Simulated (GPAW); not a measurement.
**Near-edge structure at the C K edge of rock-salt (TiC)₁₋ₓ(ZrC)ₓ at x = 0.75**

Aim: the C K edge in rock-salt (TiC)₁₋ₓ(ZrC)ₓ at x = 0.75, one member of a composition series.

Program: GPAW 26.7.0. Level of theory: X-ray absorption from dipole matrix elements to empty bands, plane-wave PAW LDA. Results are calculated unless marked as measured.

Most raw output is cut from this account.

## 1. Set-up

The cell holds 16 atoms: 6 Zr, 8 C and 2 Ti. Cell: a = 6.515 Å, b = 6.515 Å, c = 6.515 Å, α = 60.0°, β = 60.0°, γ = 60.0°. 16-atom rock-salt cell, 6 of 8 Ti sites taken by Zr at random, lattice constants typed for the ends and interpolated (Vegard).

## 2. Relaxation

The cell was built by hand, so its atoms are relaxed first: near-edge features follow bond lengths closely.

File relax.py:

```python
import numpy as np
from ase import Atoms
from ase.parallel import parprint, paropen
from gpaw import GPAW, PW, FermiDirac, Mixer, MixerDif, setup_paths
from ase.optimize import BFGS

atoms = Atoms('ZrCZrCZrCTiCTiCZrCZrCZrC',
    cell=[[0, 4.607, 4.607],
     [4.607, 0, 4.607],
     [4.607, 4.607, 0]],
    scaled_positions=[[0.999905, 0.001238, 0.001],
     [0.749491, 0.250476, 0.251258],
     [0.001693, 0.002202, 0.496572],
     [0.749564, 0.252689, 0.752078],
     [0.998434, 0.501507, 0.003122],
     [0.746094, 0.74822, 0.251262],
     [0.004081, 0.501735, 0.499271],
     [0.74938, 0.751316, 0.748903],
     [0.498112, 0.998181, 0.000545],
     [0.248462, 0.253023, 0.250451],
     [0.499227, 0.002516, 0.499485],
     [0.248941, 0.251277, 0.750692],
     [0.500505, 0.498543, 0.995995],
     [0.248091, 0.747004, 0.246695],
     [0.499941, 0.499965, 0.497206],
     [0.250001, 0.748856, 0.747903]],
    pbc=True)
atoms.calc = GPAW(legacy_gpaw=True, mode=PW(500, force_complex_dtype=True), xc='LDA', setups={},
    kpts={'size': (4, 4, 4), 'gamma': True}, occupations=FermiDirac(0.08),
    charge=0, mixer=Mixer(0.1, 5, 50), maxiter=150,
    convergence={'density': 0.0001, 'eigenstates': 1e-6}, txt='relax.txt')
steps = []
opt = BFGS(atoms, logfile='-')
opt.attach(lambda: steps.append([atoms.get_potential_energy(), float(np.linalg.norm(atoms.get_forces(), axis=1).max())]))
done = opt.run(fmax=0.05, steps=30)
out = dict(done=bool(done), steps=steps, frac=atoms.get_scaled_positions().tolist())
import json
with paropen('out.json', 'w') as f:
    json.dump(out, f)
```

Started as:

```console
$ OMP_NUM_THREADS=1 mpirun -n 4 gpaw python relax.py
```

Wall time 6.8 min (4 MPI ranks of Arm Neoverse V2, shared host); peak memory 0.45 GiB; 27 min of CPU time.

In 5 steps the energy fell by 52 meV (energies extrapolated to zero smearing) and the largest force to 0.043 eV/Å. Atom 14 (C; the text counts from 1, the script from 0) is among those that moved most, by 0.04 Å.

## 3. The field without a hole

The ground state comes first: it tells whether the system has a gap, which decides how the excited electron is treated.

File scf.py:

```python
import numpy as np
from ase import Atoms
from ase.parallel import parprint, paropen
from gpaw import GPAW, PW, FermiDirac, Mixer, MixerDif, setup_paths
from gpaw.test import gen
setup_paths.insert(0, '.')
gen('C', name='nch1s', xcname='LDA', corehole=(1, 0, 0), write_xml=True)
from gpaw.mpi import world
world.barrier()

atoms = Atoms('ZrCZrCZrCTiCTiCZrCZrCZrC',
    cell=[[0, 4.607, 4.607],
     [4.607, 0, 4.607],
     [4.607, 4.607, 0]],
    scaled_positions=[[0.9992976, 0.000548, 0.9995468],
     [0.7498099, 0.2503785, 0.2493465],
     [0.9993694, 0.0008436, 0.4995658],
     [0.7497336, 0.2502954, 0.7492672],
     [0.9995158, 0.5003767, 0.9996461],
     [0.7486377, 0.751553, 0.248737],
     [0.0005789, 0.5005543, 0.4992686],
     [0.7492807, 0.751039, 0.7498626],
     [0.49979, 0.9998991, 0.9992644],
     [0.2491482, 0.2510717, 0.2500134],
     [0.4995696, 0.0005019, 0.4992458],
     [0.2493869, 0.25051, 0.7496398],
     [0.4995304, 0.5003287, 0.9997339],
     [0.2489468, 0.749839, 0.2502908],
     [0.4995956, 0.500449, 0.4996362],
     [0.2497094, 0.750548, 0.7494047]],
    pbc=True)
atoms.calc = calc = GPAW(legacy_gpaw=True, mode=PW(500, force_complex_dtype=True), xc='LDA', setups={3: 'nch1s'},
    kpts={'size': (4, 4, 4), 'gamma': True}, occupations=FermiDirac(0.05),
    charge=0, mixer=Mixer(0.1, 5, 50), maxiter=150,
    convergence={'density': 0.0001, 'eigenstates': 1e-6}, txt='scf.txt')
energy = atoms.get_potential_energy() + calc.get_reference_energy()
ef = calc.get_fermi_level()
out = dict(energy=energy, fermi=ef, forces=atoms.get_forces().tolist())
parprint(f'all-electron energy {energy:.4f} eV, Fermi level {ef:.4f} eV')
ev = np.array([[calc.get_eigenvalues(k, s) for k in range(len(calc.get_ibz_k_points()))] for s in range(calc.get_number_of_spins())])
out['homo'], out['lumo'], out['counts'] = ev[ev < ef].max(), ev[ev > ef].min(), sorted(set((ev < ef).sum((0, 2)).tolist()))
out['filled'] = (ev[:, 0] < ef).sum(1).tolist()
import json
with paropen('out.json', 'w') as f:
    json.dump(out, f)
```

Started as:

```console
$ OMP_NUM_THREADS=1 mpirun -n 4 gpaw python scf.py
```

Run time: 2.3 min. Hardware: 4 MPI ranks; peak memory 0.45 GiB.

The mesh shows no gap, so the system is treated as a metal and the core electron is put at the Fermi level (neutral cell).

## 4. Reference energy of the cell

The photon energy needs a difference of total energies, so the cell and mesh of the coming hole run are first run without a hole.

Edit scf.py of step 3 so:

```diff
@@ -32,3 +32,3 @@
 atoms.calc = calc = GPAW(legacy_gpaw=True, mode=PW(500, force_complex_dtype=True), xc='LDA', setups={3: 'nch1s'},
-    kpts={'size': (4, 4, 4), 'gamma': True}, occupations=FermiDirac(0.05),
+    kpts={'size': (4, 4, 4), 'gamma': True}, occupations=FermiDirac(0.1),
     charge=0, mixer=Mixer(0.1, 5, 50), maxiter=150,
```

Elapsed: 2.3 min, on 4 MPI ranks; peak memory 0.45 GiB.

Reference energy: -641376.710 eV with the cores included.

## 5. Spectrum with XCH, C atom 4

The holes are 6.5 Å apart. In GPAW the data set carries the hole's charge, so charge=0 means a charged cell and charge=-1 a neutral one. The excited electron is kept in the cell, where it fills the lowest empty states and screens the hole. After the field has converged, empty bands are computed with the density fixed and the dipole matrix elements are summed.

The absorber has 3 Zr at 2.30 Å, 1 Ti at 2.31 Å, 1 Zr at 2.31 Å and 1 Ti at 2.31 Å (octahedral).

File xas.py:

```python
import numpy as np
from ase import Atoms
from ase.parallel import parprint, paropen
from gpaw import GPAW, PW, FermiDirac, Mixer, MixerDif, setup_paths
from gpaw.test import gen
setup_paths.insert(0, '.')
gen('C', name='fch1s', xcname='LDA', corehole=(1, 0, 1), write_xml=True)
from gpaw.mpi import world
world.barrier()

atoms = Atoms('ZrCZrCZrCTiCTiCZrCZrCZrC',
    cell=[[0, 4.607, 4.607],
     [4.607, 0, 4.607],
     [4.607, 4.607, 0]],
    scaled_positions=[[0.9992976, 0.000548, 0.9995468],
     [0.7498099, 0.2503785, 0.2493465],
     [0.9993694, 0.0008436, 0.4995658],
     [0.7497336, 0.2502954, 0.7492672],
     [0.9995158, 0.5003767, 0.9996461],
     [0.7486377, 0.751553, 0.248737],
     [0.0005789, 0.5005543, 0.4992686],
     [0.7492807, 0.751039, 0.7498626],
     [0.49979, 0.9998991, 0.9992644],
     [0.2491482, 0.2510717, 0.2500134],
     [0.4995696, 0.0005019, 0.4992458],
     [0.2493869, 0.25051, 0.7496398],
     [0.4995304, 0.5003287, 0.9997339],
     [0.2489468, 0.749839, 0.2502908],
     [0.4995956, 0.500449, 0.4996362],
     [0.2497094, 0.750548, 0.7494047]],
    pbc=True)
atoms.calc = calc = GPAW(legacy_gpaw=True, mode=PW(500, force_complex_dtype=True), xc='LDA', setups={3: 'fch1s'},
    kpts={'size': (4, 4, 4), 'gamma': True}, occupations=FermiDirac(0.1),
    charge=-1, mixer=Mixer(0.1, 5, 50), maxiter=150,
    convergence={'density': 0.0001, 'eigenstates': 1e-6}, txt='scf.txt')
energy = atoms.get_potential_energy() + calc.get_reference_energy()
ef = calc.get_fermi_level()
out = dict(energy=energy, fermi=ef, forces=atoms.get_forces().tolist())
parprint(f'all-electron energy {energy:.4f} eV, Fermi level {ef:.4f} eV')
ev = np.array([[calc.get_eigenvalues(k, s) for k in range(len(calc.get_ibz_k_points()))] for s in range(calc.get_number_of_spins())])
out['homo'], out['lumo'], out['counts'] = ev[ev < ef].max(), ev[ev > ef].min(), sorted(set((ev < ef).sum((0, 2)).tolist()))
out['filled'] = (ev[:, 0] < ef).sum(1).tolist()

from ase.units import Ha
from gpaw.xas import dipole_matrix_elements
nb = int(calc.get_number_of_electrons() / 2) + 142
top, nb = nb, nb + 8 + nb // 12
nscf = calc.fixed_density(kpts={'size': (6, 6, 6), 'gamma': True}, nbands=nb,
    convergence={'bands': top, 'eigenstates': 5e-3}, maxiter=60, txt='nscf.txt')
cell = atoms.cell.array
ops = [cell.T @ U.T @ np.linalg.inv(cell.T) for U in nscf.wfs.kd.symmetry.op_scc]
E = np.arange(-6, 30, 0.1)
fwhm = np.interp(E, [4, 25], [0.9, 3.5])
Y, X, zero, highest = 0, 0, 1e9, 1e9
for spin in range(nscf.get_number_of_spins()):
    wfs = nscf.wfs
    mine = wfs.bd.get_slice()  # this rank's bands
    A = dipole_matrix_elements(wfs.setups[3])
    eps = np.zeros((wfs.kd.nibzkpts, nb))
    d = np.zeros((3, A.shape[1], wfs.kd.nibzkpts, nb), complex)
    for kpt in wfs.kpt_u:
        if kpt.s == spin and 3 in kpt.P_ani:
            eps[kpt.k, mine] = kpt.eps_n * Ha
            d[:, :, kpt.k, mine] = (kpt.weight * wfs.nspins / 2) ** 0.5 * np.inner(A, kpt.P_ani[3])
    world.sum(eps)
    world.sum(d)
    T = np.einsum('amkn,bmkn->abkn', d, d.conj()).real
    T = sum(np.einsum('ai,ijkn,bj->abkn', R, T, R) for R in ops) / len(ops)
    empty = eps > ef
    zero, highest = min(zero, eps[empty].min()), min(highest, eps[:, top - 1].min())
    lines = [(eps, T, empty)] if spin == 0 else lines + [(eps, T, empty)]
for eps, T, empty in lines:
    f = np.einsum('aakn->akn', T).reshape(3, -1)
    x = eps.ravel() - zero
    w = np.interp(x, E, fwhm) / 2.35482
    g = np.exp(-0.5 * ((E[:, None] - x) / w) ** 2) / (w * (2 * np.pi) ** 0.5)
    Y = Y + (f * empty.ravel()) @ g.T
    X = X + (f * ~empty.ravel()) @ g.T
out.update(E=E.round(2).tolist(), xas=Y.tolist(), xes=X.tolist(), zero=zero, valid=highest - zero, nk=len(eps), nb=nb)
for i in range(0, len(E), 10):
    parprint(f'{E[i]:7.2f}', *(f'{v:10.3e}' for v in Y[:, i]))
import json
with paropen('out.json', 'w') as f:
    json.dump(out, f)
```

Started as:

```console
$ OMP_NUM_THREADS=1 mpirun -n 4 gpaw python xas.py
```

Run time: 14 min. Hardware: 4 MPI ranks; peak memory 1.3 GiB; 54 min of CPU time.

The C K spectrum, C atom 4, excited-electron core hole (neutral cell) (energy from the lowest empty level; intensity scaled to a mean of 1 over the first 20 eV):

```csv
E (eV),isotropic,ε ∥ x,ε ∥ z
-2.0,0.00,0.00,0.00
-1.5,0.00,0.00,0.00
-1.0,0.01,0.01,0.00
-0.5,0.10,0.11,0.08
0.0,0.47,0.52,0.38
0.5,0.84,0.95,0.64
1.0,1.04,1.26,0.60
1.5,1.21,1.58,0.46
2.0,1.03,1.30,0.49
2.5,1.04,1.01,1.11
3.0,1.62,0.90,3.06
3.5,2.16,0.73,5.02
4.0,1.79,0.93,3.51
4.5,1.42,1.26,1.74
5.0,1.26,1.20,1.37
5.5,0.87,0.72,1.17
6.0,0.59,0.56,0.65
6.5,0.51,0.66,0.22
7.0,0.62,0.87,0.11
7.5,0.85,1.17,0.21
8.0,1.15,1.49,0.47
8.5,1.47,1.78,0.84
9.0,1.70,1.97,1.17
9.5,1.74,1.98,1.27
10.0,1.61,1.81,1.21
10.5,1.43,1.55,1.19
11.0,1.30,1.28,1.32
11.5,1.24,1.10,1.51
12.0,1.23,1.03,1.61
12.5,1.24,1.09,1.54
13.0,1.25,1.20,1.36
13.5,1.23,1.26,1.17
14.0,1.11,1.17,1.00
14.5,0.91,0.95,0.83
15.0,0.68,0.69,0.67
15.5,0.51,0.49,0.56
16.0,0.43,0.39,0.50
16.5,0.39,0.35,0.47
17.0,0.38,0.35,0.44
17.5,0.36,0.34,0.41
18.0,0.34,0.33,0.37
18.5,0.32,0.30,0.34
19.0,0.30,0.28,0.33
19.5,0.29,0.27,0.32
20.0,0.29,0.28,0.31
20.5,0.29,0.29,0.31
21.0,0.31,0.30,0.32
21.5,0.33,0.32,0.34
22.0,0.36,0.35,0.38
22.5,0.40,0.39,0.43
23.0,0.46,0.44,0.50
23.5,0.53,0.51,0.58
24.0,0.61,0.59,0.66
24.5,0.70,0.67,0.75
25.0,0.79,0.76,0.86
25.5,0.90,0.87,0.96
26.0,1.00,0.98,1.05
26.5,1.10,1.09,1.12
27.0,1.18,1.19,1.15
27.5,1.22,1.26,1.15
28.0,1.23,1.29,1.11
28.5,1.19,1.26,1.05
29.0,1.12,1.18,0.99
29.5,1.02,1.07,0.93
```

Main maxima below 24 eV (height): 1.5 eV (1.21), 3.6 eV (2.16) and 9.3 eV (1.75). A K edge sees empty p states; the first features are C p mixed into the empty d states of the Ti and Zr neighbours, and the broad ones above probably into the cations' higher empty bands.

The total-energy difference is 284.89 eV. One term is added: -6.67 eV, since the hole is spin-paired here and a spin-polarised one costs that much less in the free atom (computed apart). The photon energy is then 278.22 eV. The functional leaves an error in such absolute values: in the free atom LDA prices this hole 2.9 eV below PBE (computed apart), and PBE is itself good to a few eV.

## 6. Cell without a hole, the energy reference

The absorbing element, whose data set is made anew, changes for the next run, so it gets a reference energy of its own.

Edit scf.py of step 4 so:

```diff
@@ -6,3 +6,3 @@
 setup_paths.insert(0, '.')
-gen('C', name='nch1s', xcname='LDA', corehole=(1, 0, 0), write_xml=True)
+gen('Ti', name='nch1s', xcname='LDA', corehole=(1, 0, 0), write_xml=True)
 from gpaw.mpi import world
@@ -31,3 +31,3 @@
     pbc=True)
-atoms.calc = calc = GPAW(legacy_gpaw=True, mode=PW(500, force_complex_dtype=True), xc='LDA', setups={3: 'nch1s'},
+atoms.calc = calc = GPAW(legacy_gpaw=True, mode=PW(500, force_complex_dtype=True), xc='LDA', setups={6: 'nch1s'},
     kpts={'size': (4, 4, 4), 'gamma': True}, occupations=FermiDirac(0.1),
```

Started as:

```console
$ OMP_NUM_THREADS=1 mpirun -n 4 gpaw python scf.py
```

It took 2.3 min on 4 MPI ranks; peak memory 0.45 GiB; 9.2 min of CPU time.

Reference energy: -641376.710 eV with the cores included.

## 7. Spectrum with XCH, Ti atom 7

The holes are 6.5 Å apart. The excited electron is kept in the cell, where it fills the lowest empty states and screens the hole. After the field has converged, empty bands are computed with the density fixed and the dipole matrix elements are summed.

The absorber has 3 C at 2.29 Å and 3 C at 2.31 Å (octahedral).

Edit xas.py of step 5 so:

```diff
@@ -6,3 +6,3 @@
 setup_paths.insert(0, '.')
-gen('C', name='fch1s', xcname='LDA', corehole=(1, 0, 1), write_xml=True)
+gen('Ti', name='fch1s', xcname='LDA', corehole=(1, 0, 1), write_xml=True)
 from gpaw.mpi import world
@@ -31,3 +31,3 @@
     pbc=True)
-atoms.calc = calc = GPAW(legacy_gpaw=True, mode=PW(500, force_complex_dtype=True), xc='LDA', setups={3: 'fch1s'},
+atoms.calc = calc = GPAW(legacy_gpaw=True, mode=PW(500, force_complex_dtype=True), xc='LDA', setups={6: 'fch1s'},
     kpts={'size': (4, 4, 4), 'gamma': True}, occupations=FermiDirac(0.1),
@@ -52,3 +52,3 @@
 E = np.arange(-6, 30, 0.1)
-fwhm = np.interp(E, [4, 25], [0.9, 3.5])
+fwhm = np.interp(E, [4, 25], [0.94, 3.5])
 Y, X, zero, highest = 0, 0, 1e9, 1e9
@@ -57,3 +57,3 @@
     mine = wfs.bd.get_slice()  # this rank's bands
-    A = dipole_matrix_elements(wfs.setups[3])
+    A = dipole_matrix_elements(wfs.setups[6])
     eps = np.zeros((wfs.kd.nibzkpts, nb))
@@ -61,5 +61,5 @@
     for kpt in wfs.kpt_u:
-        if kpt.s == spin and 3 in kpt.P_ani:
+        if kpt.s == spin and 6 in kpt.P_ani:
             eps[kpt.k, mine] = kpt.eps_n * Ha
-            d[:, :, kpt.k, mine] = (kpt.weight * wfs.nspins / 2) ** 0.5 * np.inner(A, kpt.P_ani[3])
+            d[:, :, kpt.k, mine] = (kpt.weight * wfs.nspins / 2) ** 0.5 * np.inner(A, kpt.P_ani[6])
     world.sum(eps)
```

Started as:

```console
$ OMP_NUM_THREADS=1 mpirun -n 4 gpaw python xas.py
```

Elapsed: 14 min, on 4 MPI ranks; peak memory 1.3 GiB.

The Ti K spectrum, Ti atom 7, excited-electron core hole (neutral cell) (energy from the lowest empty level; intensity scaled to a mean of 1 over the first 20 eV):

```
E (eV)  intensity
 -2.00       0.00
 -1.25       0.00
 -0.50       0.02
  0.25       0.10
  1.00       0.06
  1.75       0.08
  2.50       0.08
  3.25       0.22
  4.00       0.40
  4.75       0.42
  5.50       0.27
  6.25       0.11
  7.00       0.20
  7.75       0.45
  8.50       0.88
  9.25       1.31
 10.00       1.40
 10.75       1.25
 11.50       1.21
 12.25       1.49
 13.00       1.93
 13.75       2.26
 14.50       2.35
 15.25       2.21
 16.00       1.93
 16.75       1.56
 17.50       1.23
 18.25       1.09
 19.00       1.14
 19.75       1.20
 20.50       1.16
 21.25       1.08
 22.00       1.04
 22.75       1.07
 23.50       1.12
 24.25       1.13
 25.00       1.11
 25.75       1.09
 26.50       1.10
 27.25       1.10
 28.00       1.10
 28.75       1.10
 29.50       1.12
```

Main maxima below 29 eV (height): 0.3 eV (0.10), 4.5 eV (0.43), 9.8 eV (1.42), 14.4 eV (2.35) and 19.9 eV (1.20). A K edge sees empty p states. The first eV above the zero hold little dipole weight, as the lowest empty bands are of d character; the main edge, of 4p character, rises through 0.6 near 8 eV above the zero.

The total-energy difference is 4970.35 eV. One term is added: -22.68 eV, since the hole is spin-paired here and a spin-polarised one costs that much less in the free atom (computed apart). The photon energy is then 4947.67 eV. The tabulated edge of the element is 4966 eV. The functional leaves an error in such absolute values: in the free atom LDA prices this hole 13.2 eV below PBE (computed apart), and PBE is itself good to a few eV.

## 8. What came out

| Quantity | Value |
| --- | --- |
| absorber and edge | C K, atom 4 of the ground-state input (counted from 1) |
| surroundings | 3 Zr at 2.30 Å, 1 Ti at 2.31 Å, 1 Zr at 2.31 Å and 1 Ti at 2.31 Å (octahedral) |
| highest intensity below 16 eV | 3.6 eV above the zero, height 2.16 |
| photon energy of the zero, with the added terms | 278.2 eV (raw 284.9 eV; LDA puts this hole about 3 eV below PBE, itself good to a few eV) |

What this shows: The C K edge of atom 4, with 3 Zr at 2.30 Å, 1 Ti at 2.31 Å, 1 Zr at 2.31 Å and 1 Ti at 2.31 Å (octahedral), has its highest intensity of the first 16 eV at 3.6 eV above the zero, near 282 eV in photon energy (LDA puts this hole about 3 eV below PBE, itself good to a few eV), 2.2 times the mean level of the first 20 eV (Gaussian full width 0.9 eV up to 4 eV, rising linearly to 3.5 eV at 25 eV). At the C K edge of atom 4 polarisation matters most near 3.5 eV, where the curves differ by 4.3 on this scale.

[Logs are printed without paths, hosts, clocks, repeated set-up lines and the standing remarks that a program may print on its own settings, such as how far it seeks lower states.]

[Hosts, paths, dates, database ids (printed as entryN), source tags and the programs' standing remarks are cut or masked in the printed files.]

[Lists of maxima count a maximum above −3 eV only where it reaches 4 % of the highest in the window and stands out from its surroundings by 2 % of it (1.5 % where it reaches 55 %); shoulders and weaker maxima are passed over, and of the rest the first, up to two pre-edge ones and the few strongest are named.]
